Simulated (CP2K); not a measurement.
**Core excitations of 3-methoxypyridine**

Wanted: line positions and strengths at the N K edge of 3-methoxypyridine.

Method: linear-response TDDFT with core-valence separation, all-electron GAPW, in CP2K 2026.2.

**1. Set-up**

Bond lengths: C1–O2 1.422 Å, O2–C3 1.364 Å, C3–C4 1.392 Å, C4–C5 1.396 Å, C5–C6 1.386 Å, C6–N7 1.348 Å, C3–C8 1.391 Å, N7–C8 1.356 Å, C1–H9 1.095 Å, C1–H10 1.095 Å, C1–H11 1.094 Å, C4–H12 1.084 Å, C5–H13 1.084 Å, C6–H14 1.086 Å. Angles: C1–O2–C3 116.8°, O2–C1–H9 111.1°, O2–C1–H10 111.1°, O2–C1–H11 107.8°, H9–C1–H10 111.2°, H9–C1–H11 107.7°, H10–C1–H11 107.7°, O2–C3–C4 126.6°, O2–C3–C8 116.1°, C4–C3–C8 117.2°, C3–C4–C5 119.5°, C3–C4–H12 122.1°, C5–C4–H12 118.4°, C4–C5–C6 118.6°.

**2. Relaxing the start structure**

The start structure is a rough guess, built from the bonding pattern.

The input, run.inp:

```
&GLOBAL
  PROJECT mol
  RUN_TYPE GEO_OPT
  PRINT_LEVEL LOW
  PREFERRED_DIAG_LIBRARY SCALAPACK
&END GLOBAL
&MOTION
  &GEO_OPT
    OPTIMIZER BFGS
    MAX_ITER 60
    MAX_FORCE 6.0E-4
    MAX_DR 6.0E-3
    RMS_DR 3.0E-3
  &END GEO_OPT
&END MOTION
&FORCE_EVAL
  &DFT
    BASIS_SET_FILE_NAME BASIS_MOLOPT_UZH
    POTENTIAL_FILE_NAME POTENTIAL_UZH
    CHARGE 0
    &MGRID
      CUTOFF 320
      REL_CUTOFF 40
    &END MGRID
    &SCF
      EPS_SCF 1.0E-6
      MAX_SCF 60
    &END SCF
    &XC
      &XC_FUNCTIONAL PBE
      &END XC_FUNCTIONAL
    &END XC
  &END DFT
  &SUBSYS
    &CELL
      ABC 15 15 15
      PERIODIC XYZ
    &END CELL
    &TOPOLOGY
      &CENTER_COORDINATES
      &END CENTER_COORDINATES
    &END TOPOLOGY
    &COORD
      C    -2.462100   -0.524100   -0.084400
      O    -1.653600    0.643600   -0.157400
      C    -0.304400    0.463300   -0.063900
      C     0.362300   -0.748100    0.095900
      C     1.755600   -0.761600    0.175100
      C     2.437000    0.442000    0.091300
      N     1.828100    1.634900   -0.063400
      C     0.474500    1.614000   -0.136900
      H    -2.245100   -1.206900   -0.912600
      H    -2.345300   -1.025200    0.882200
      H    -3.507400   -0.213300   -0.174200
      H    -0.166800   -1.692100    0.161900
      H     2.297600   -1.692600    0.299500
      H     3.521100    0.478200    0.148100
      H     0.008500    2.587700   -0.261400
    &END COORD
    &KIND C
      BASIS_SET TZV2P-MOLOPT-PBE-GTH-q4
      POTENTIAL GTH-PBE-q4
    &END KIND
    &KIND O
      BASIS_SET TZV2P-MOLOPT-PBE-GTH-q6
      POTENTIAL GTH-PBE-q6
    &END KIND
    &KIND N
      BASIS_SET TZV2P-MOLOPT-PBE-GTH-q5
      POTENTIAL GTH-PBE-q5
    &END KIND
    &KIND H
      BASIS_SET TZV2P-MOLOPT-PBE-GTH-q1
      POTENTIAL GTH-PBE-q1
    &END KIND
  &END SUBSYS
&END FORCE_EVAL
```

Launch:

```console
> OMP_NUM_THREADS=2 cp2k.psmp -i run.inp -o run.out
```

Numbers of over 12 decimals in the logs are rounded to 6 here.

The log of the run:

```text
 [... set-up and first SCF ...]
    18 DIIS/Diag.  0.66E-06    2.2     0.00000093       -64.2286665637 -2.36E-12
  *** SCF run converged in    18 steps ***
  Electronic density on regular grids:        -41.9999999865        0.0000000135
  Core density on regular grids:               41.9999999973       -0.0000000027
  Total charge density on r-space grids:        0.0000000108
  Total charge density g-space grids:           0.0000000108
  Overlap energy of the core charge distribution:               3.40628e-06
[...]
Total charge density on r-space grids:        0.0000001189
  Total charge density g-space grids:           0.0000001189
  Overlap energy of the core charge distribution:               2.98075e-06
  Self energy of the core charge distribution:               -156.223601
  Core Hamiltonian energy:                                     47.621250
  Hartree energy:                                              63.324748
  Exchange-correlation energy:                                -18.953167
  Total energy:                                               -64.230767
 ENERGY| Total FORCE_EVAL ( QS ) energy [hartree]            -64.230767
```

Run time: 8.3 min. Hardware: 2 threads of Arm Neoverse V1, shared host; peak memory 1.6 GiB.

The optimisation converged. Bond lengths (Å): C1–O2 1.434, O2–C3 1.370, C3–C4 1.399, C3–C8 1.409, C4–C5 1.399, C5–C6 1.393, C6–N7 1.349, N7–C8 1.334, C–H 1.088 to 1.102.

**3. N K edge, PBEh(45%), aug-cc-pVDZ**

One atom of each bonding pattern is excited: N7 (bonded to 2 C).

The input, run.inp:

```
&GLOBAL
  PROJECT mol
  RUN_TYPE ENERGY
  PRINT_LEVEL LOW
  PREFERRED_DIAG_LIBRARY SCALAPACK
&END GLOBAL
&FORCE_EVAL
  &DFT
    BASIS_SET_FILE_NAME EMSL_BASIS_SETS
    POTENTIAL_FILE_NAME POTENTIAL
    AUTO_BASIS RI_XAS MEDIUM
    CHARGE 0
    &MGRID
      CUTOFF 300
      REL_CUTOFF 50
      NGRIDS 5
    &END MGRID
    &QS
      METHOD GAPW
    &END QS
    &POISSON
      PERIODIC NONE
      PSOLVER WAVELET
    &END POISSON
    &SCF
      SCF_GUESS ATOMIC
      EPS_SCF 1.0E-07
      MAX_SCF 60
    &END SCF
    &XC
      &XC_FUNCTIONAL
        &HYB_GGA_XC_PBEH
          _BETA 0.45
        &END HYB_GGA_XC_PBEH
      &END XC_FUNCTIONAL
      &HF
        FRACTION 0.45
        &MEMORY
          MAX_MEMORY 4800
        &END MEMORY
      &END HF
    &END XC
    &XAS_TDP
      &DONOR_STATES
        DEFINE_EXCITED BY_INDEX
        ATOM_LIST 7
        STATE_TYPES 1s
        N_SEARCH 8
        LOCALIZE
      &END DONOR_STATES
      TAMM_DANCOFF T
      N_EXCITED 30
      GRID N 150 200
      &KERNEL
        RI_REGION 3
        &XC_FUNCTIONAL
          &HYB_GGA_XC_PBEH
            _BETA 0.45
          &END HYB_GGA_XC_PBEH
        &END XC_FUNCTIONAL
        &EXACT_EXCHANGE
          FRACTION 0.45
        &END EXACT_EXCHANGE
      &END KERNEL
    &END XAS_TDP
    &LOCALIZE
    &END LOCALIZE
  &END DFT
  &SUBSYS
    &CELL
      ABC 16 16 16
      PERIODIC NONE
    &END CELL
    &TOPOLOGY
      &CENTER_COORDINATES
      &END CENTER_COORDINATES
    &END TOPOLOGY
    &COORD
      C    -2.464612   -0.548433   -0.080769
      O    -1.649163    0.628200   -0.170940
      C    -0.293255    0.458397   -0.073335
      C     0.365260   -0.762914    0.102507
      C     1.761753   -0.746211    0.187000
      C     2.437547    0.468585    0.095098
      N     1.807570    1.649545   -0.076668
      C     0.476077    1.635315   -0.159085
      H    -2.236619   -1.254297   -0.895079
      H    -2.332887   -1.050841    0.890183
      H    -3.498515   -0.201188   -0.175644
      H    -0.180232   -1.701760    0.173355
      H     2.314875   -1.675450    0.322562
      H     3.526594    0.509394    0.160297
      H    -0.034392    2.591658   -0.299481
    &END COORD
    &KIND C
      BASIS_SET aug-cc-pVDZ
      POTENTIAL ALL
    &END KIND
    &KIND O
      BASIS_SET aug-cc-pVDZ
      POTENTIAL ALL
    &END KIND
    &KIND N
      BASIS_SET aug-cc-pVDZ
      POTENTIAL ALL
    &END KIND
    &KIND H
      BASIS_SET aug-cc-pVDZ
      POTENTIAL ALL
    &END KIND
  &END SUBSYS
&END FORCE_EVAL
```

The log of the run:

```text
[banner, memory and clock lines left out]
 [... set-up lines ...]
 [... banner ...]
 TOTAL NUMBERS AND MAXIMUM NUMBERS
  Total number of            - Atomic kinds:                                   4
                             - Atoms:                                         15
                             - Shell sets:                                    99
                             - Shells:                                       107
                             - Primitive Cartesian functions:                185
                             - Cartesian basis functions:                    263
                             - Spherical basis functions:                    247
  Maximum angular momentum of the orbital basis functions:                     2
 SCF PARAMETERS         Density guess:                                    ATOMIC
                        max_scf:                                              60
                        max_scf_history:                                       0
                        max_diis:                                              4
                        eps_scf:                                        1.00E-07
                        eps_scf_history:                                0.00E+00
                        eps_diis:                                       1.00E-01
                        eps_eigval:                                     1.00E-05
                        level_shift [a.u.]:                             0.000000
                        Mixing method:                           DIRECT_P_MIXING
                        No outer SCF
 Extrapolation method: initial_guess
 Number of electrons:                                                         58
 Number of occupied orbitals:                                                 29
 Number of molecular orbitals:                                                29
 Number of orbital functions:                                                247
 Number of independent orbital functions:                                    247
 SCF WAVEFUNCTION OPTIMIZATION
  Step     Update method      Time    Convergence         Total energy    Change
     1 P_Mix/Diag. 0.40E+00   39.5     1.86276502      -364.8889053101 -3.65E+02
     2 P_Mix/Diag. 0.40E+00    8.0     1.10091469      -363.6182435308  1.27E+00
     3 P_Mix/Diag. 0.40E+00    8.0     0.66616422      -363.0413277310  5.77E-01
     4 P_Mix/Diag. 0.40E+00    8.2     0.39736094      -362.7655385567  2.76E-01
     5 P_Mix/Diag. 0.40E+00    8.2     0.23458780      -362.6262365842  1.39E-01
     6 P_Mix/Diag. 0.40E+00    8.2     0.13670350      -362.5523739362  7.39E-02
     7 P_Mix/Diag. 0.40E+00    8.2     0.07849001      -362.5116747957  4.07E-02
     8 DIIS/Diag.  0.18E-02    8.1     0.06684597      -362.4886085770  2.31E-02
     9 DIIS/Diag.  0.20E-03    8.2     0.00021017      -362.4560647024  3.25E-02
    10 DIIS/Diag.  0.12E-03    8.1     0.00050044      -362.4560648037 -1.01E-07
    11 DIIS/Diag.  0.83E-04    8.1     0.00022066      -362.4560648448 -4.10E-08
    12 DIIS/Diag.  0.11E-04    8.0     0.00003391      -362.4560648574 -1.26E-08
    13 DIIS/Diag.  0.96E-05    8.1     0.00000548      -362.4560648576 -1.89E-10
    14 DIIS/Diag.  0.39E-05    8.2     0.00000282      -362.4560648576 -6.13E-11
    15 DIIS/Diag.  0.10E-05    8.1     0.00000179      -362.4560648576 -1.41E-11
    16 DIIS/Diag.  0.38E-06    8.1     0.00000044      -362.4560648577 -3.41E-12
    17 DIIS/Diag.  0.41E-06    8.2     0.00000018      -362.4560648577  0.00E+00
    18 DIIS/Diag.  0.58E-07    8.2     0.00000008      -362.4560648577 -2.84E-13
  *** SCF run converged in    18 steps ***
  Electronic density on regular grids:        -43.0820388593       14.9179611407
  Core density on regular grids:               58.0000000000       -0.0000000000
  Hard and soft densities (Lebedev):         -309.2756837838     -294.3577221266
  Total Rho_soft + Rho1_hard - Rho1_soft      -58.0000005165
  Total charge density (r-space):              -0.0000005165
  Total Rho_soft + Rho0_soft (g-space):        -0.0000006061
  Overlap energy of the core charge distribution:               1.08039e-05
  Self energy of the core charge distribution:               -305.259494
  Core Hamiltonian energy:                                    -54.591890
  Hartree energy:                                             113.000210
  Exchange-correlation energy:                                -11.601611
  Hartree-Fock Exchange energy:                               -21.767504
  GAPW| Exc from hard and soft atomic rho1:                   -16.863196
  GAPW| local Eh = 1 center integrals:                        -65.372590
  Total energy:                                              -362.456065
  !===========================================================================!
  !                              XAS TDP                                      !
  !    Starting TDDFPT driven X-rays absorption spectroscopy calculations     !
  !===========================================================================!
  # Create and initialize the XAS_TDP environment
 LOCALIZE| The spread relative to a set of orbitals is computed
 LOCALIZE| Orbitals to be localized: Those with index between          1 and        8
 LOCALIZE| Spread defined by the Berry phase operator
 LOCALIZE| Optimal unitary transformation generated by Jacobi algorithm
  XAS_TDP| Reference calculation: Restricted Closed-Shell Kohn-Sham
  XAS_TDP| Tamm-Dancoff Approximation (TDA): On
  XAS_TDP| Transition Dipole Representation: VELOCITY
  XAS_TDP| EPS_PGF_XAS: 1.0E-05 (= EPS_PGF_ORB)
  XAS_TDP| EPS_FILTER: 1.0E-10
  XAS_TDP| Radial Grid(s) Info: Kind,  na,  nr
                                   N, 150, 200
  XAS_TDP| RI Region's Radius:  3.00 Ang
  XAS_TDP| XC Kernel Functional(s) used for the kernel:
 [... set-up lines ...]
  XAS_TDP| Exact Exchange Kernel: Yes
  EXACT_EXCHANGE| Scale: 0.450
  EXACT_EXCHANGE| Potential : Coulomb
  EXACT_EXCHANGE| EPS_SCREENING: 1.0E-08
  XAS_TDP| Overlap matrix occupation:  1.00
  # Localizing core orbitals for better identification
    Spread Functional     sum_in -w_i ln(|z_in|^2)    sum_in w_i(1-|z_in|^2)
                          sum_in w_i(1-|z_in|^2)/n
    Initial Spread (Berry) :                 0.7629799255        0.7624215282
                                             0.0953026910
    Localization by iterative Jacobi rotation
    Localization  for spin   1 converged in      2 iterations
    Spread Functional     sum_in -w_i ln(|z_in|^2)    sum_in w_i(1-|z_in|^2)
                          sum_in w_i(1-|z_in|^2)/n
    Total Spread (Berry) :                   0.7150618944        0.7145868145
                                             0.0893233518
  # Diagonalize localized MOs wrt the KS matrix in the subspace of each excited
    atom for better donor state identification.
  # Assign the relevant subset of the    8  lowest energy MOs to excited atoms
                    Associated    Associated        Distance to   MO spread (Ang^2)
  Spin  MO index    atom index     atom kind    MO center (Ang)   -w_i ln(|z_ij|^2)
     1         2             7             N          1.799E-04           1.985E-02
  # Integrating the xc kernel on the atomic grids ...
      Excited atom, natoms in RI_REGION:
                 7                    8
  # Computing the RI 3-center Coulomb integrals ...
  # Computing the RI 3-center Exchange integrals for batch    1(/   1) of 1 atoms of kind: N
  # Start of calculations for donor state of type 1s for atom   7 of kind N
    The following localized MO(s) have been associated with the donor state(s)
    based on the overlap with the components of a minimal STO basis:
                                             Spin   MO index     overlap(sum)
                                                1          2          0.99225
    The next best overlap for spin 1 is 0.00000 for MO with index    1
    Mulliken population analysis retricted to the associated MO(s) yields:
                                                  Spin  MO index     charge
                                                     1         2      0.992
    Calculations done:
    First singlet XAS excitation energy (eV):                394.782815
  !===========================================================================!
  !     End of TDDFPT driven X-rays absorption spectroscopy calculations      !
  !===========================================================================!
 ENERGY| Total FORCE_EVAL ( QS ) energy [hartree]           -362.456065
```

The job ended after 3.1 min (2 threads; peak memory 3.9 GiB).

247 basis functions. The leading line of an atom is its first one with 35 % of the strongest within 2.5 eV of its lowest line over the strength cut. The first lines with a strength over 0.0015, states within 0.01 eV together:

| atom | energy (eV) | states | strength, one atom |
| --- | --- | --- | --- |
| N7 (bonded to 2 C) | 394.78 | 1 | 0.0528 |
|  | 401.69 | 1 | 0.0022 |
|  | 402.10 | 1 | 0.0048 |
|  | 402.17 | 1 | 0.0025 |
|  | 402.42 | 1 | 0.0021 |
|  | 402.54 | 1 | 0.0029 |
|  | 402.85 | 1 | 0.0085 |

On this uncorrected scale the thresholds (GW2X ionisation energy less its shift, from the run below) lie at N7 400.6 eV; lines above them are discretised continuum.

Broadened with Gaussians of full width 0.5 eV, alike atoms added (oscillator strength per eV; rows of zeros left out):

| E (eV) | sum |
| --- | --- |
| 394.25 | 0.004 |
| 394.50 | 0.041 |
| 394.75 | 0.097 |
| 395.00 | 0.059 |
| 395.25 | 0.009 |
| 397.75 | 0.001 |
| 399.50 | 0.001 |
| 399.75 | 0.002 |
| 400.00 | 0.002 |
| 400.25 | 0.002 |
| 400.50 | 0.002 |
| 400.75 | 0.002 |
| 401.00 | 0.003 |
| 401.25 | 0.004 |
| 401.50 | 0.006 |
| 401.75 | 0.009 |
| 402.00 | 0.016 |
| 402.25 | 0.020 |
| 402.50 | 0.020 |
| 402.75 | 0.023 |
| 403.00 | 0.017 |
| 403.25 | 0.010 |
| 403.50 | 0.015 |
| 403.75 | 0.012 |

**4. GW2X correction, N K edge**

Changed: GW2X switched on. The orbitals of the earlier run with this functional and basis are copied in, so most of the SCF is skipped.

Edit run.inp of step 3 so:

```diff
@@ -25,3 +25,3 @@
     &SCF
-      SCF_GUESS ATOMIC
+      SCF_GUESS RESTART
       EPS_SCF 1.0E-07
@@ -64,2 +64,4 @@
       &END KERNEL
+      &GW2X
+      &END GW2X
     &END XAS_TDP
```

The log of the run:

```text
 [... SCF ...]
 Total energy:                                              -362.456065
 [...]
  # Start of calculations for donor state of type 1s for atom   7 of kind N
    The following localized MO(s) have been associated with the donor state(s)
    based on the overlap with the components of a minimal STO basis:
                                             Spin   MO index     overlap(sum)
                                                1          2          0.99225
    The next best overlap for spin 1 is 0.00000 for MO with index    1
    Mulliken population analysis retricted to the associated MO(s) yields:
                                                  Spin  MO index     charge
                                                     1         2      0.992
    - GW2X correction for donor MO with spin  1 and MO index    2:
                             iteration                convergence (eV)
                                     1                       13.835295
                                     2                        4.023384
                                     3                        0.111941
                                     4                        0.000070
      Final GW2X shift for this donor MO (eV):   4.816397
    Calculations done:
    First singlet XAS excitation energy (eV):                399.599214
    Ionization potentials for XPS (GW2X):                    405.398408
  !===========================================================================!
  !     End of TDDFPT driven X-rays absorption spectroscopy calculations      !
  !===========================================================================!
 ENERGY| Total FORCE_EVAL ( QS ) energy [hartree]           -360.595985
```

It took 55 s on 2 threads; peak memory 4.1 GiB.

The closing ENERGY line (-360.596 Ha) differs from the SCF total energy (-362.456 Ha); it is printed after the GW2X step and isn't used here.

Against PBEh(45%) in aug-cc-pVDZ, the leading line moves by +4.82 eV, to 399.60 eV.

| atom | GW2X shift (eV) | core ionisation energy (eV) | leading line (eV) | term value (eV) |
| --- | --- | --- | --- | --- |
| N7 | 4.82 | 405.40 | 399.60 | 5.80 |

**5. Another functional, N K edge**

Changed: functional from PBEh(45%) to BHandHLYP.

Edit run.inp of step 3 so:

```diff
@@ -31,8 +31,7 @@
       &XC_FUNCTIONAL
-        &HYB_GGA_XC_PBEH
-          _BETA 0.45
-        &END HYB_GGA_XC_PBEH
+        &HYB_GGA_XC_BHANDHLYP
+        &END HYB_GGA_XC_BHANDHLYP
       &END XC_FUNCTIONAL
       &HF
-        FRACTION 0.45
+        FRACTION 0.5
         &MEMORY
@@ -56,8 +55,7 @@
         &XC_FUNCTIONAL
-          &HYB_GGA_XC_PBEH
-            _BETA 0.45
-          &END HYB_GGA_XC_PBEH
+          &HYB_GGA_XC_BHANDHLYP
+          &END HYB_GGA_XC_BHANDHLYP
         &END XC_FUNCTIONAL
         &EXACT_EXCHANGE
-          FRACTION 0.45
+          FRACTION 0.5
         &END EXACT_EXCHANGE
```

The log of the run:

```text
 [... SCF ...]
 Total energy:                                              -362.631262
 [...]
  # Start of calculations for donor state of type 1s for atom   7 of kind N
    The following localized MO(s) have been associated with the donor state(s)
    based on the overlap with the components of a minimal STO basis:
                                             Spin   MO index     overlap(sum)
                                                1          2          0.99224
    The next best overlap for spin 1 is 0.00000 for MO with index    1
    Mulliken population analysis retricted to the associated MO(s) yields:
                                                  Spin  MO index     charge
                                                     1         2      0.992
    Calculations done:
    First singlet XAS excitation energy (eV):                396.281080
  !===========================================================================!
  !     End of TDDFPT driven X-rays absorption spectroscopy calculations      !
  !===========================================================================!
 ENERGY| Total FORCE_EVAL ( QS ) energy [hartree]           -362.631262
```

The job ended after 3.3 min (2 threads; peak memory 3.9 GiB).

For N7 the rule picks another line of the list in the two runs, so no shift is given.

[end of part 1 of 2]

[Banner, clock and machine lines of the logs are left out without a mark of their own.]

[Logs are printed without paths, hosts, clocks, repeated set-up lines and the standing remarks that a program may print on its own settings, such as how far it seeks lower states.]

[Hosts, paths, dates, database ids (printed as entryN), source tags and the programs' standing remarks are cut or masked in the printed files.]
